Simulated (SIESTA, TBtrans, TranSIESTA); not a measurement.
# BN in line between two W chains (relaxed at zero bias, lead layers held): electron transport, part 3 of 6

Aim: the current through BN in line between two W chains (relaxed at zero bias, lead layers held) as the bias grows, with the potential solved under bias. The current runs along the third cell vector; the first and last atoms are layers of the leads.

SIESTA 5.4.2, TranSIESTA 5.4.2 and TBtrans 5.4.2; PBE, numerical atomic orbitals (SZP), PseudoDojo norm-conserving files converted to PSML; Green functions with half-infinite leads (the session's first sound run).

So far. Step 3 (One principal layer of the lead): SIESTA lists orbital radii in bohr. The longest on the lead's atoms, 6.68 bohr, is 3.54 Å, so two such orbitals overlap up to 7.07 Å; the nearest atoms of layers two apart are 11.25 Å apart. The projectors of the pseudopotentials let the Hamiltonian reach a little farther than the overlap. Step 4 (The junction at zero bias, case first run): The open region is not held to a fixed charge; it ends 0.0052 electron over neutrality, which is small.

## Step 5: T(E) at 0 V, case first run

This step: PBE, numerical atomic orbitals (SZP), PseudoDojo norm-conserving files converted to PSML; open system by non-equilibrium Green functions (TBtrans 5.4.2).

With the Hamiltonian fixed, the transmission follows on an energy grid along the real axis; no further self-consistency is needed.

File TBT.fdf:

```
TS.Voltage 0 eV
%block TBT.k
  1 0 0 0.0
  0 1 0 0.0
  0 0 1 0.0
%endblock TBT.k
%block TBT.Contour.line
  from -2.0125 eV to 2.0125 eV
  delta 0.025 eV
  method mid-rule
%endblock TBT.Contour.line
TBT.T.Bulk true
TBT.DOS.Gf true
TBT.T.Eig 3
TBT.Elecs.Eta 0.0001 eV
TBT.DOS.A true
TBT.Current.Orb true
%include DEV.fdf
```

On the command line:

```
$ OMP_NUM_THREADS=1 mpirun -n 4 tbtrans TBT.fdf > main.tbt0.out
```

The log of the run:

```text
[set-up: chosen lines alone; mixer, timer, moment and ruler lines and repeats of a warning are left out throughout]
                           *  WELCOME TO TBtrans  *
reinit: Reading from file TBT.fdf
reinit: System Label: DEV
tbt: Number of transport k-points = 1
tbt: Electronic temperature (reference)             =  300.0000 K
tbt: No applied bias
tbt:           >> Electrodes <<
tbt: >> Left
tbt:   Chemical shift                               =    0.000000 eV
tbt:   Electronic temperature                       =  300.000000 K
tbt:   Electrode self-energy imaginary Eta          =  0.1000E-03 eV
tbt: >> Right
tbt:   Chemical shift                               =    0.000000 eV
tbt:   Electronic temperature                       =  300.000000 K
tbt:   Electrode self-energy imaginary Eta          =  0.1000E-03 eV
ts:              >> TBtrans contour <<
 Left principal cell is perfect!
 Right principal cell is perfect!
Region (6): [A]-device
  [ 5 -- 10 ]
  [ 1 -- 4 ]
  [ 5 -- 8 ]
  [ 11 -- 14 ]
  [ 7 -- 10 ]
Region (2): [TRI] device region
tbt: [memory] sum of electrode and sparse: 648.602 kB
tbt: Estimated file size of DEV.TBT.nc: 2.617 MB
[...]
Currents (ensure entire Fermi function window):
Left -> Right, V [V] / I [A]:  0.00000     V /  0.00000     A
Left -> Right, V [V] / P [W]:  0.00000     V /  0.00000     W
```

Wall time 1.4 s (4 MPI ranks of Arm Neoverse V1, shared host); peak memory 0.18 GiB.

Numbers from this step:

```
transmission at the Fermi level : 0.5788
open channels of the lead       : 5.998
conductance                     : 0.5791 G₀
thermopower                     : -3.508 μV/K
```

One spin. Table of transmission by energy, zero at the Fermi level:

energy (eV), transmission and a bar:
```
   -2.000       0.56 ##############
   -1.900       0.52 #############
   -1.800       0.50 ############
   -1.700       0.47 ############
   -1.600       0.46 ###########
   -1.500       0.45 ###########
   -1.400       0.44 ##########
   -1.300       0.43 ##########
   -1.200       0.43 ##########
   -1.100       0.43 ##########
   -1.000       0.43 ##########
   -0.900       0.43 ##########
   -0.800       0.44 ###########
   -0.700       0.45 ###########
   -0.600       0.46 ###########
   -0.500       0.47 ############
   -0.400       0.49 ############
   -0.300       0.51 ############
   -0.200       0.53 #############
   -0.100       0.55 ##############
    0.000       0.58 ##############
    0.100       0.61 ###############
    0.200       0.64 ################
    0.300       0.68 #################
    0.400       0.71 ##################
    0.500       0.75 ###################
    0.600       0.80 ####################
    0.700       0.84 ######################
    0.800       0.89 #######################
    0.900       0.94 ########################
    1.000       0.99 ##########################
    1.100       1.03 ###########################
    1.200       1.08 ############################
    1.300       1.11 #############################
    1.400       1.14 ##############################
    1.475       1.15 ##############################
    1.500       1.15 ##############################
    1.600       1.12 #############################
    1.700       1.02 ##########################
    1.800       0.68 #################
    1.900       0.05 
    2.000       0.06
```

Mulliken DOS an atom, one spin over height of the atomic layer and energy from the Fermi level.

Values in states/eV, 22 rows by 6 columns, each cell a mean:
```
0.48 0.34 0.04 0.02 0.42 0.79
2.80 1.70 0.24 0.08 1.35 2.78
1.50 1.21 0.24 0.08 0.97 1.52
0.99 1.00 0.22 0.08 0.87 1.08
0.71 0.89 0.20 0.07 0.82 0.79
0.53 0.83 0.19 0.07 0.80 0.59
0.41 0.79 0.17 0.07 0.80 0.45
0.32 0.78 0.16 0.06 0.82 0.34
0.28 0.79 0.14 0.06 0.86 0.29
0.28 0.82 0.13 0.06 0.93 0.28
0.34 0.89 0.12 0.06 1.05 0.37
0.51 1.01 0.12 0.06 1.23 0.61
0.91 1.24 0.11 0.06 1.53 1.14
1.82 1.67 0.11 0.06 1.82 2.02
2.68 1.81 0.11 0.06 1.33 1.90
0.21 0.31 0.10 0.06 0.35 0.29
0.23 0.32 0.10 0.07 0.36 0.34
0.26 0.33 0.10 0.07 0.38 0.40
0.30 0.34 0.11 0.08 0.40 0.48
0.37 0.37 0.11 0.09 0.45 0.61
0.49 0.42 0.12 0.10 0.53 0.80
0.73 0.56 0.14 0.12 0.67 1.08
```
Columns: height of the atomic layer (Å) from 10.2 to 19.5 (not evenly spaced); rows upwards: energy from the Fermi level (eV) from -2 to 2.

One spin. Table of open channels of the lead by energy, zero at the Fermi level:

energy (eV), open channels of the lead and a bar from the least value:
```
   -2.000       4.00 ###############
   -1.900       4.00 ###############
   -1.800       4.00 ###############
   -1.700       4.00 ###############
   -1.600       4.00 ###############
   -1.500       4.00 ###############
   -1.400       4.00 ###############
   -1.300       4.00 ###############
   -1.200       4.00 ###############
   -1.100       4.00 ###############
   -1.000       4.00 ###############
   -0.900       4.00 ###############
   -0.800       4.00 ###############
   -0.700       5.99 ##############################
   -0.600       6.00 ##############################
   -0.500       6.00 ##############################
   -0.400       6.00 ##############################
   -0.300       6.00 ##############################
   -0.200       6.00 ##############################
   -0.100       6.00 ##############################
    0.000       6.00 ##############################
    0.100       6.00 ##############################
    0.200       6.00 ##############################
    0.300       6.00 ##############################
    0.400       6.00 ##############################
    0.500       6.00 ##############################
    0.600       6.00 ##############################
    0.700       6.00 ##############################
    0.800       6.00 ##############################
    0.900       6.00 ##############################
    1.000       6.00 ##############################
    1.100       6.00 ##############################
    1.200       6.00 ##############################
    1.300       6.00 ##############################
    1.400       6.00 ##############################
    1.500       6.00 ##############################
    1.600       6.00 ##############################
    1.700       6.00 ##############################
    1.800       5.99 ##############################
    1.900       2.00 
    2.000       2.00
```

The density of states, device has structure finer than the step of the table below, so its rows give means over 0.1 eV, whole bins alone (the curve runs from -2 to 2 eV). Peaks (eV: height): -0.60: 9.43, 1.82: 16.2, 1.98: 24.6.

One spin; device region. Density of states, device against energy, zero at the Fermi level; means over each step:

energy (eV), density of states, device (states/eV) and a bar from the least value:
```
     -1.9        3.1 #####
     -1.8        2.7 ####
     -1.7        2.3 ###
     -1.6        2.1 ##
     -1.5        1.9 ##
     -1.4        1.7 #
     -1.3        1.6 #
     -1.2        1.5 #
     -1.1        1.5 
     -1.0        1.4 
     -0.9        1.4 
     -0.8        1.3 
     -0.7        5.0 ###########
     -0.6        9.3 #######################
     -0.5        8.2 ####################
     -0.4        6.5 ###############
     -0.3        5.2 ###########
     -0.2        4.2 ########
     -0.1        3.6 ######
      0.0        3.1 #####
      0.1        2.8 ####
      0.2        2.6 ####
      0.3        2.5 ###
      0.4        2.4 ###
      0.5        2.4 ###
      0.6        2.5 ###
      0.7        2.5 ###
      0.8        2.6 ####
      0.9        2.8 ####
      1.0        3.0 #####
      1.1        3.2 #####
      1.2        3.5 ######
      1.3        3.9 #######
      1.4        4.3 #########
      1.5        5.0 ##########
      1.6        5.9 #############
      1.7        7.6 ##################
      1.8       11.8 ##############################
      1.9        2.1 ##
```

Eigenchannel transmission against energy, zero at the Fermi level:

| energy (eV) | channel 1 | channel 2 | channel 3 |
| --- | --- | --- | --- |
| -2.000 | 0.212 | 0.212 | 0.131 |
| -1.900 | 0.205 | 0.205 | 0.115 |
| -1.800 | 0.199 | 0.199 | 0.0988 |
| -1.700 | 0.194 | 0.194 | 0.0863 |
| -1.600 | 0.191 | 0.191 | 0.0769 |
| -1.500 | 0.188 | 0.188 | 0.0697 |
| -1.400 | 0.187 | 0.187 | 0.0640 |
| -1.300 | 0.186 | 0.186 | 0.0595 |
| -1.200 | 0.187 | 0.187 | 0.0558 |
| -1.100 | 0.188 | 0.188 | 0.0527 |
| -1.000 | 0.190 | 0.190 | 0.0502 |
| -0.900 | 0.193 | 0.193 | 0.0481 |
| -0.800 | 0.197 | 0.197 | 0.0464 |
| -0.700 | 0.203 | 0.203 | 0.0449 |
| -0.600 | 0.209 | 0.209 | 0.0438 |
| -0.500 | 0.216 | 0.216 | 0.0428 |
| -0.400 | 0.224 | 0.224 | 0.0421 |
| -0.300 | 0.233 | 0.233 | 0.0415 |
| -0.200 | 0.244 | 0.244 | 0.0411 |
| -0.100 | 0.256 | 0.256 | 0.0408 |
| 0.000 | 0.269 | 0.269 | 0.0407 |
| 0.100 | 0.284 | 0.284 | 0.0407 |
| 0.200 | 0.300 | 0.300 | 0.0409 |
| 0.300 | 0.317 | 0.317 | 0.0411 |
| 0.400 | 0.336 | 0.336 | 0.0414 |
| 0.500 | 0.356 | 0.356 | 0.0419 |
| 0.600 | 0.378 | 0.378 | 0.0424 |
| 0.700 | 0.401 | 0.401 | 0.0430 |
| 0.800 | 0.424 | 0.424 | 0.0436 |
| 0.900 | 0.448 | 0.448 | 0.0444 |
| 1.000 | 0.471 | 0.471 | 0.0452 |
| 1.100 | 0.494 | 0.494 | 0.0461 |
| 1.200 | 0.515 | 0.515 | 0.0470 |
| 1.300 | 0.533 | 0.533 | 0.0479 |
| 1.400 | 0.546 | 0.546 | 0.0489 |
| 1.500 | 0.549 | 0.549 | 0.0500 |
| 1.600 | 0.535 | 0.535 | 0.0510 |
| 1.700 | 0.481 | 0.481 | 0.0520 |
| 1.800 | 0.309 | 0.309 | 0.0531 |
| 1.900 | 0.0541 | 4.0e-4 | 5.9e-7 |
| 2.000 | 0.0550 | 4.5e-4 | 8.3e-7 |

The conductance is 0.579 G0. The largest eigenchannels at the Fermi level pass 0.27, 0.27 and 0.041. By hand: With G0 = 2e²/h = 77.48 µS, G = 0.579 × 77.48 µS = 44.9 µS, a resistance of 22.3 kΩ. Mott's formula S = −(π²k²T/3e) d ln T/dE has the factor 7.33 µV/K × eV at 300 K; T(−0.05 eV) = 0.5653 and T(+0.05 eV) = 0.5930 give a slope of 0.479 per eV and S ≈ -3.51 µV/K, against -3.51 from the full integral. The shot noise follows from the channels: F = ΣT(1 − T)/ΣT = 0.432 / 0.579 = 0.75.

(Part 3 of 6 ends here.)

[Logs are printed without paths, hosts, clocks, repeated set-up lines and the standing remarks that a program may print on its own settings, such as how far it seeks lower states.]

[Hosts, paths, dates, database ids (printed as entryN), source tags and the programs' standing remarks are cut or masked in the printed files.]

[The hand estimate by Mott's formula is printed only where it lies within 25 % of the full integral.]
